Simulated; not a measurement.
# Simulated STM of Cu(111)-(√3×√3)R30°-H, hcp site

Aim: Tersoff-Hamann images and vacuum spectra of Cu(111)-(√3×√3)R30°-H, hcp site.

Calculated with an electronic-structure code; plane-wave DFT, PBE, built-in PAW, in the first sound run; inputs show where later runs differ.

This is a report of a sequence of runs, with most program output left out.

## (1) Starting point

The cell holds 13 atoms: 12 Cu and 1 H. Its edges and angles: a = 4.421 Å, b = 4.421 Å, c = 24.022 Å, α = 90.0°, β = 90.0°, γ = 60.0°. Vacuum lies along c.

As a file:

```cif
data_structure
_symmetry_space_group_name_H-M 'P 1'
_symmetry_Int_Tables_number 1
_cell_length_a 4.4213
_cell_length_b 4.4213
_cell_length_c 24.0216
_cell_angle_alpha 90.000
_cell_angle_beta 90.000
_cell_angle_gamma 60.000
_cell_volume 406.67
loop_
_atom_site_label
_atom_site_type_symbol
_atom_site_fract_x
_atom_site_fract_y
_atom_site_fract_z
_atom_site_occupancy
Cu1 Cu 0.00000 0.00000 0.35385 1
Cu2 Cu 0.33333 0.33333 0.35385 1
Cu3 Cu 0.66667 0.66667 0.35385 1
Cu4 Cu 0.00000 0.66667 0.44061 1
Cu5 Cu 0.33333 0.00000 0.44061 1
Cu6 Cu 0.66667 0.33333 0.44061 1
Cu7 Cu 0.00000 0.33333 0.52738 1
Cu8 Cu 0.33333 0.66667 0.52738 1
Cu9 Cu 0.66667 0.00000 0.52738 1
Cu10 Cu 0.00000 0.00000 0.61414 1
Cu11 Cu 0.33333 0.33333 0.61414 1
Cu12 Cu 0.66667 0.66667 0.61414 1
H13 H 0.66667 0.00000 0.64615 1
```

## (2) Relaxation

The structure is relaxed first, because levels and dipoles at a surface follow the positions of the outer atoms.

The input, input.yaml:

```yaml
crystal:
  lattice:
    - [4.4213289857, 0.0, 0.0]
    - [2.2106644929, 3.8289832201, 0.0]
    - [0.0, 0.0, 24.0215722815]
  atoms:
    - { symbol: Cu, position: [0.0, 0.0, 0.3538486116] }
    - { symbol: Cu, position: [0.33333333, 0.33333333, 0.3538486116] }
    - { symbol: Cu, position: [0.66666667, 0.66666667, 0.3538486116] }
    - { symbol: Cu, position: [0.0, 0.66666667, 0.4406137262] }
    - { symbol: Cu, position: [0.33333333, 0.0, 0.4406137262] }
    - { symbol: Cu, position: [0.66666667, 0.33333333, 0.4406137262] }
    - { symbol: Cu, position: [0.0, 0.33333333, 0.5273788408] }
    - { symbol: Cu, position: [0.33333333, 0.66666667, 0.5273788408] }
    - { symbol: Cu, position: [0.66666667, 0.0, 0.5273788408] }
    - { symbol: Cu, position: [0.0, 0.0, 0.6141439554] }
    - { symbol: Cu, position: [0.33333333, 0.33333333, 0.6141439554] }
    - { symbol: Cu, position: [0.66666667, 0.66666667, 0.6141439554] }
    - { symbol: H, position: [0.6666666667, 1.0, 0.6461513884] }
kpoints:
  mp_grid: { grid: [7, 7, 1] }
hamiltonian:
  xc: pbe
scf:
  occupations: { method: fermi_dirac, width: 0.1 }
  convergence: { dr2_threshold: 1.0e-08 }
efield:
  axis: 3
  dipole_correction: true
  ramp_position: 0.97
  ramp_width: 0.06
relax:
  f_tol: 0.015
  max_steps: 90
  constraints: [{ sites: [0, 1, 2, 3, 4, 5] }]
output:
  write_potential: true
  write_density: true
  volumetric_format: npy
```

Command:

```
> dft run input.yaml --threads 4 --pin off --max-ram 6144MiB --backend cpu --events-out ev --progress --plain --runs-dir out
```

Elapsed: 30 s, on 4 threads of AMD EPYC 9R14 (Zen 4), shared host; peak memory 1.5 GiB; 1.9 min of CPU time.

Relaxation path:

```csv
step,energy less that of the first step (eV),largest force component (eV/Å)
1,0.0000,0.6602
2,-0.0456,0.3813
3,-0.0714,0.0695
4,-0.0722,0.0104
```

The run keeps the 6 symmetry operations that it works with, so distortions that break them were not tested.

The atoms that moved most (Å):

```csv
atom,dx,dy,dz,length
H13,0.000,0.000,0.216,0.216
Cu11,0.010,-0.017,0.036,0.041
Cu10,-0.019,0.000,0.036,0.041
Cu12,0.010,0.017,0.036,0.041
Cu9,0.000,0.000,-0.038,0.038
Cu7,0.000,0.000,0.034,0.034
Cu8,0.000,0.000,0.034,0.034
```

Numbers from this step:

```yaml
energy_at_zero_smearing: -79515.3908 eV
work_function_upper_face: 4.786 eV
work_function_lower_face: 4.828 eV
dipole_along_the_normal: 0.003919 e·Å
step_between_the_vacuum_levels: -0.04188 eV
```

The relaxation took 4 steps and lowered the energy by 0.072 eV; the largest force on the free atoms ends at 0.010 eV/Å.

The work function of the upper face is 4.79 eV.

## (3) Images and spectra

This step: plane-wave DFT, PBE, built-in PAW; Tersoff-Hamann images.

In the Tersoff-Hamann model the current follows the density of the states between the Fermi level and the bias, at the tip's place. That density is a faint tail, so the mesh is dense, empty bands are added and converged tightly, and narrow windows give the spectrum.

The input, input.yaml:

```yaml
crystal:
  lattice:
    - [4.4213289857, 0.0, 0.0]
    - [2.2106644929, 3.8289832201, 0.0]
    - [0.0, 0.0, 24.0215722815]
  atoms:
    - { symbol: Cu, position: [-1.7e-09, 0.0, 0.3538486116] }
    - { symbol: Cu, position: [0.333333335, 0.3333333317, 0.3538486116] }
    - { symbol: Cu, position: [0.6666666667, 0.6666666683, 0.3538486116] }
    - { symbol: Cu, position: [0.0, 0.6666666667, 0.4406137262] }
    - { symbol: Cu, position: [0.3333333333, 0.0, 0.4406137262] }
    - { symbol: Cu, position: [0.6666666667, 0.3333333333, 0.4406137262] }
    - { symbol: Cu, position: [0.0, 0.3333333333, 0.5287801761] }
    - { symbol: Cu, position: [0.3333333333, 0.6666666667, 0.5287801761] }
    - { symbol: Cu, position: [0.6666666667, 0.0, 0.5257835282] }
    - { symbol: Cu, position: [-0.0043883786, 0.0, 0.6156404244] }
    - { symbol: Cu, position: [0.3377217119, 0.3289449548, 0.6156404244] }
    - { symbol: Cu, position: [0.6666666667, 0.6710550452, 0.6156404244] }
    - { symbol: H, position: [0.6666666667, 1.0, 0.6551481417] }
kpoints:
  mp_grid: { grid: [18, 18, 1] }
hamiltonian:
  xc: pbe
scf:
  occupations: { method: fermi_dirac, width: 0.05 }
  convergence: { dr2_threshold: 1.0e-09 }
  n_extra_bands: 26
efield:
  axis: 3
  dipole_correction: true
  ramp_position: 0.97
  ramp_width: 0.06
output:
  band_densities:
    - { e_range: [-0.3, 0] }
    - { e_range: [-1.0, 0] }
    - { e_range: [-2.0, 0] }
    - { e_range: [0, 0.3] }
    - { e_range: [0, 1.0] }
    - { e_range: [0, 2.0] }
    - { e_range: [-2.0, -1.8] }
    - { e_range: [-1.8, -1.6] }
    - { e_range: [-1.6, -1.4] }
    - { e_range: [-1.4, -1.2] }
    - { e_range: [-1.2, -1.0] }
    - { e_range: [-1.0, -0.8] }
    - { e_range: [-0.8, -0.6] }
    - { e_range: [-0.6, -0.4] }
    - { e_range: [-0.4, -0.2] }
    - { e_range: [-0.2, 0.0] }
    - { e_range: [0.0, 0.2] }
    - { e_range: [0.2, 0.4] }
    - { e_range: [0.4, 0.6] }
    - { e_range: [0.6, 0.8] }
    - { e_range: [0.8, 1.0] }
    - { e_range: [1.0, 1.2] }
    - { e_range: [1.2, 1.4] }
    - { e_range: [1.4, 1.6] }
    - { e_range: [1.6, 1.8] }
    - { e_range: [1.8, 2.0] }
  band_residual_tolerance: 0.0001
  dos: { projected: true, e_range: [-5, 4] }
  write_potential: true
  write_density: true
  volumetric_format: npy
basis:
  ecutwfc: "600 eV"
```

The job ended after 89 s (4 threads; peak memory 4.6 GiB; 5.7 min of CPU time).

Numbers from this step:

```
energy at zero smearing   : -79515.4386 eV
work function, upper face : 4.779 eV
dipole along the normal   : 0.001473 e·Å
decay constant at -0.3 V  : 1.228 Å⁻¹
decay constant at -1 V    : 1.268 Å⁻¹
decay constant at -2 V    : 1.295 Å⁻¹
decay constant at +0.3 V  : 1.220 Å⁻¹
decay constant at +1 V    : 1.183 Å⁻¹
decay constant at +2 V    : 1.064 Å⁻¹
```

Tip height over the top atom over a1 and a2. Constant current at the density 7.509e-06 e/Å^3, sample bias +0.3 V.

Ten even steps from '_' (2.993 Å) to '@' (3.009 Å):
```
::==******==::______..--------......
..--++**##**==::______..::--::..__..
..--++##%%%%**==::..............____
__::++##%%@@%%**++--........________
__::==**%%@@@@%%##++--::......______
..::==**%%@@@@@@%%##++==--::....____
::--==**%%@@@@@@@@%%****++==----::::
====++**##%%%%%%%%%%##******++++++==
************####**************####**
%%%%##******++++++======++**##%%%%%%
@@@@%%****++==----::::::--==**%%@@@@
@@@@%%##++==--::....____..::==**%%@@
@@@@%%##++--::......________::==**%%
%%@@%%**++--........__________::++##
##%%%%**==::..............____..--++
++**##**==::______..::--::..__....--
==******==::______..--------......::
--++****++--..____..::--==--::......
```
Columns: a1 from 0 to 0.944; rows upwards: a2 from 0 to 0.944.

Tip height over the top atom over a1 and a2. Constant current at the density 5.730e-08 e/Å^3, sample bias +0.3 V.

Ten even steps from '_' (4.983 Å) to '@' (5.009 Å):
```
**##%%%%%%%%**++==--..________..--==
++**%%%%%%%%##**++==::....__....::==
++**##%%@@@@%%##**++==--::....::--==
++**##%%@@@@@@%%##**++==----::----==
++**##%%@@@@@@@@%%##****++========++
****##%%@@@@@@@@@@%%%%##****++++++++
**##%%%%@@@@@@@@@@@@%%%%####********
##%%%%%%%%@@@@@@@@@@%%%%%%%%%%######
%%%%%%%%%%%%%%%%%%%%%%%%%%%%%%%%%%%%
@@@@%%%%%%%%%%########%%%%%%%%@@@@@@
@@@@@@%%%%####**********##%%%%@@@@@@
@@@@@@%%%%##****++++++++****##%%@@@@
@@@@@@%%##****++========++++**##%%@@
@@@@@@%%##**++==----::----==++**##%%
%%@@@@%%##**++==--::....::--==++**##
%%%%%%%%##**++==::....__....::==++**
##%%%%%%%%**++==--..________..--==**
**##%%%%%%##**++--::..______..::--++
```
Columns: a1 from 0 to 0.944; rows upwards: a2 from 0 to 0.944.

Tip height over the top atom over a1 and a2. Constant current at the density 3.673e-05 e/Å^3, sample bias +1 V.

Ten even steps from '0' (2.991 Å) to '9' (3.009 Å):
```
467775310001111112
357876531111110012
256888753221110001
136789876532211000
135789987654322100
135789998876543211
335689999887765533
556778888877777665
767778877767778877
887777766555677888
998877655333356899
998876543211135789
998765432210013578
898765322110001367
888753221110001256
787653111111001235
677753100011111124
577763100001111123
```
Columns: a1 from 0 to 0.944; rows upwards: a2 from 0 to 0.944.

Tip height over the top atom over a1 and a2. Constant current at the density 1.848e-06 e/Å^3, sample bias +2 V.

Ten even steps from '0' (4.971 Å) to '9' (5.014 Å):
```
678888764310000134
578898865431101134
568899876543211234
567899987654333334
667899998876544445
678899999887665556
778899999988877666
888899999998888877
888888888888888888
999888887788889999
999888776667788999
999887665556678899
999887654444566789
999876543333345678
899876543211234568
889886543110113457
788887643100001346
688887653210001235
```
Columns: a1 from 0 to 0.944; rows upwards: a2 from 0 to 0.944.

Density over a1 and a2. Constant height 5 Å over the top atom, sample bias +0.3 V.

Values in units of 1e-8 e/Å³, 12 rows by 16 columns, each cell a mean:
```
5.7 5.8 5.8 5.8 5.8 5.8 5.7 5.7 5.6 5.6 5.5 5.5 5.5 5.5 5.6 5.6
5.7 5.7 5.8 5.8 5.8 5.8 5.8 5.7 5.7 5.6 5.6 5.6 5.5 5.6 5.6 5.6
5.7 5.7 5.8 5.8 5.8 5.8 5.8 5.8 5.7 5.7 5.7 5.6 5.6 5.6 5.6 5.7
5.7 5.8 5.8 5.8 5.8 5.9 5.9 5.8 5.8 5.8 5.7 5.7 5.7 5.7 5.7 5.7
5.8 5.8 5.8 5.8 5.8 5.8 5.8 5.8 5.8 5.8 5.8 5.8 5.8 5.8 5.7 5.7
5.8 5.8 5.8 5.8 5.8 5.8 5.8 5.8 5.8 5.8 5.8 5.8 5.8 5.8 5.8 5.8
5.8 5.8 5.8 5.8 5.8 5.8 5.8 5.8 5.8 5.8 5.8 5.8 5.8 5.8 5.8 5.8
5.9 5.8 5.8 5.8 5.8 5.8 5.7 5.7 5.7 5.7 5.7 5.7 5.8 5.8 5.8 5.9
5.8 5.8 5.8 5.8 5.8 5.7 5.7 5.6 5.6 5.6 5.6 5.7 5.7 5.7 5.8 5.8
5.8 5.8 5.8 5.8 5.8 5.7 5.7 5.6 5.6 5.6 5.6 5.6 5.6 5.7 5.7 5.8
5.8 5.8 5.8 5.8 5.8 5.7 5.7 5.6 5.6 5.5 5.5 5.5 5.6 5.6 5.7 5.7
5.7 5.8 5.8 5.8 5.8 5.7 5.7 5.6 5.6 5.5 5.5 5.5 5.5 5.6 5.6 5.7
```
Columns: a1 from 0 to 0.944; rows upwards: a2 from 0 to 0.944.

Local density of states 4 A over the top atom against energy, zero at the Fermi level; values in e/(Å³ eV):

```csv
energy (eV),mean over the cell,over H (atom 13),over Cu (atom 10)
-1.90,1.1e-6,1.1e-6,1.1e-6
-1.70,9.0e-7,9.1e-7,9.1e-7
-1.50,1.2e-6,1.4e-6,1.2e-6
-1.30,1.2e-6,1.4e-6,1.2e-6
-1.10,1.9e-6,2.1e-6,1.9e-6
-0.90,1.1e-6,1.4e-6,1.1e-6
-0.70,1.4e-6,1.8e-6,1.4e-6
-0.50,1.2e-6,1.4e-6,1.1e-6
-0.30,1.3e-6,1.7e-6,1.3e-6
-0.10,2.2e-6,2.5e-6,2.2e-6
0.10,2.3e-6,2.3e-6,2.3e-6
0.30,3.8e-6,3.3e-6,3.8e-6
0.50,2.4e-6,2.3e-6,2.4e-6
0.70,3.4e-6,3.2e-6,3.4e-6
0.90,5.5e-6,5.7e-6,5.5e-6
1.10,7.1e-6,6.9e-6,7.1e-6
1.30,1.0e-5,8.4e-6,1.0e-5
1.50,9.4e-6,6.5e-6,9.4e-6
1.70,1.7e-5,1.4e-5,1.7e-5
1.90,1.6e-5,1.7e-5,1.6e-5
```

States from 0 to 0.3 eV. Table of planar mean of the window's density by height over the top atom:

```csv
height over the top atom (Å),planar mean of the window's density (e/Å³)
1.50,2.6e-4
1.75,1.5e-4
2.00,8.2e-5
2.25,4.5e-5
2.50,2.5e-5
2.75,1.4e-5
3.00,7.5e-6
3.25,4.1e-6
3.50,2.2e-6
3.75,1.2e-6
4.00,6.6e-7
4.25,3.6e-7
4.50,1.9e-7
4.75,1.1e-7
5.00,5.7e-8
5.25,3.1e-8
5.50,1.7e-8
5.75,9.3e-9
6.00,5.1e-9
6.25,2.8e-9
6.50,1.5e-9
6.75,8.7e-10
```

Projected DOS per atom over height of the atomic layer and energy from the Fermi level. Layers: Cu3 Cu3 Cu3 Cu3 H from below.

Values in states/eV, 22 rows by 5 columns, each cell a mean:
```
0.03 0.03 0.03 0.03 0.03
0.05 0.05 0.04 0.04 0.04
0.07 0.08 0.07 0.07 0.05
0.10 0.12 0.11 0.10 0.06
0.10 0.11 0.10 0.10 0.07
0.18 0.19 0.18 0.15 0.09
0.15 0.17 0.14 0.16 0.06
0.22 0.21 0.20 0.19 0.10
0.25 0.22 0.21 0.21 0.11
0.27 0.23 0.24 0.25 0.13
0.30 0.24 0.25 0.24 0.14
0.36 0.31 0.32 0.39 0.21
0.51 0.33 0.36 0.37 0.13
4.17 3.74 3.25 2.22 0.11
4.80 3.25 3.85 4.57 0.08
3.40 2.68 2.74 3.88 0.07
5.08 3.72 3.62 4.43 0.05
2.34 2.92 2.99 3.27 0.05
1.88 2.26 2.26 2.09 0.09
1.30 2.40 2.41 1.59 0.10
0.88 1.82 1.73 1.30 0.16
0.46 1.02 0.92 0.46 0.06
```
Columns: height of the atomic layer (Å) from 8.5 to 15.7 (not evenly spaced); rows upwards: energy from the Fermi level (eV) from -4.97 to 3.92.

Band density in the ca plane at fractional y = 0.000, with atoms of Cu and H within 0.2 Å of it.

Ten steps, logarithmic in the rise over the least value, from '0' (0.00 Å⁻³) to '9' (0.14 Å⁻³), each cell a mean:
```
34588422222222233214786321000000000000000000
23444222222222333322343221100000000000000000
23333222222223675321112332100000000000000000
22333322222224997431113553100000000000000000
22333322222224786421112443100000000000000000
23333322332223454322112332100000000000000000
23333223465322333222222221000000000000000000
23333223798432222222222211000000000000000000
23333223687333222222222211000000000000000000
23333323344332222223333321000000000000000000
33466422222222222224664321000000000000000000
34599522222222222224996321000000000000000000
```
Columns run along c (16.0 Å, from fractional 0.30 to 0.97 of the cell), rows up along a (4.4 Å). Atoms in or near the plane, at fractional coordinates: Cu at (0.35, 0.00), Cu at (0.44, 0.33), Cu at (0.53, 0.67), Cu at (0.62, 0.00), H at (0.66, 0.67).

Band density in the ca plane at fractional y = 0.000, with atoms of Cu and H within 0.2 Å of it.

Ten steps, logarithmic in the rise over the least value, from '0' (0.00 × 1e-1 Å⁻³) to '9' (7.55 × 1e-1 Å⁻³), each cell a mean:
```
23477311111111222113785211000000000000000000
22343211111112232112443221000000000000000000
12222211111113665211112332100000000000000000
12222211111114997310013552100000000000000000
12222211111114786310113442100000000000000000
12222211222112443211112221100000000000000000
12222111465321222111111111000000000000000000
12222112698422221111222110000000000000000000
12222112686322222122222110000000000000000000
12232212343222222223332210000000000000000000
22355311222222222224664211000000000000000000
23588511112111221114896321000000000000000000
```
Columns run along c (16.0 Å, from fractional 0.30 to 0.97 of the cell), rows up along a (4.4 Å). Atoms in or near the plane, at fractional coordinates: Cu at (0.35, 0.00), Cu at (0.44, 0.33), Cu at (0.53, 0.67), Cu at (0.62, 0.00), H at (0.66, 0.67).

[end of part 1 of 2]

[Logs are printed without paths, hosts, clocks, repeated set-up lines and the standing remarks that a program may print on its own settings, such as how far it seeks lower states.]

[Hosts, paths, dates, database ids (printed as entryN), source tags and the programs' standing remarks are cut or masked in the printed files.]
